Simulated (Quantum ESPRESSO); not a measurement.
# Calculated records

Some values are withheld and marked by numbers in brackets.

```cif
data_ru
_symmetry_space_group_name_H-M 'P 1'
_symmetry_Int_Tables_number 1
_cell_length_a 2.7060
_cell_length_b 2.7060
_cell_length_c 22.5618
_cell_angle_alpha 90.000
_cell_angle_beta 90.000
_cell_angle_gamma 60.000
_cell_volume 143.07
loop_
_atom_site_label
_atom_site_type_symbol
_atom_site_fract_x
_atom_site_fract_y
_atom_site_fract_z
_atom_site_occupancy
Ru1 Ru 0.00000 0.00000 0.68506 1
Ru2 Ru 0.66667 0.66667 0.59453 1
Ru3 Ru 0.00000 0.00000 0.50000 1
Ru4 Ru 0.66667 0.66667 0.40547 1
Ru5 Ru 0.00000 0.00000 0.31494 1
_calc_subject 'Angle-resolved view of the (001) face of hcp Ru (5-atom slab)'
_calc_method 'DFT, PBEsol, plane waves, ultrasoft GBRV pseudopotentials, scalar-relativistic'
_calc_program 'Quantum ESPRESSO 7.5'
_calc_settings_of_one_run 'cutoff 544.2 eV, 18×18×1 k-mesh, fd occupations, smearing width 0.05 eV, gbrv-pbesol-1.5, 48 bands, spectral half width 0.15 eV, supercell matrix ([1, 0, 0], [0, 1, 0], [0, 0, 1]), primitive lattice ([2.706, 0.0, 0.0], [1.353, 2.343464, 0.0], [0.0, 0.0, 22.561784]) Å, weights of the smooth orbitals' plane-wave coefficients, renormalised'
_calc_work_function '[1]'
_calc_states_held_at_the_top '0.66 eV at K (48 % on each face); 0.68 eV at K (48 % on each face); -2.20 eV at K (50 % on each face); -2.24 eV at K (48 % on each face)'
```

Q: Give the missing entries.

[1] work function (Ru): 5.08 eV. The Fermi level of the (001) face of hcp Ru (5-atom slab) lies 5.08 eV below the vacuum.

Measured cost of this study's runs, whether or not they are used above (PBEsol, Ru, 5 atoms, cutoff 544.2 eV), on shared hosts:

| program | run | k-mesh | hardware | wall time |
| --- | --- | --- | --- | --- |
| Quantum ESPRESSO's pw.x | relaxation of atoms | 12×12×1 | 4 MPI ranks of Intel Xeon Platinum 8375C at 2.90GHz (Ice Lake) | 3.1 min |
| Quantum ESPRESSO's pw.x | SCF | 18×18×1 | 4 MPI ranks of Intel Xeon Platinum 8375C at 2.90GHz (Ice Lake) | 62 s |
| Quantum ESPRESSO's pp.x and average.x | post-processing | 18×18×1 | 1 thread of Intel Xeon Platinum 8375C at 2.90GHz (Ice Lake) | 2.6 s |
| Quantum ESPRESSO's pw.x | bands at fixed density | – | 4 MPI ranks of Intel Xeon Platinum 8375C at 2.90GHz (Ice Lake) | 26 s |

Each time is that of one step. Some steps read the files of earlier runs, which need not all be listed here.

[Logs are printed without paths, hosts, clocks, repeated set-up lines and the standing remarks that a program may print on its own settings, such as how far it seeks lower states.]

[Hosts, paths, dates, database ids (printed as entryN), source tags and the programs' standing remarks are cut or masked in the printed files.]

[Maps of the electrostatic potential energy from the unnamed code leave out the sawtooth potential of an applied field or a dipole correction, so their vacuum need not be flat; work functions include it.]
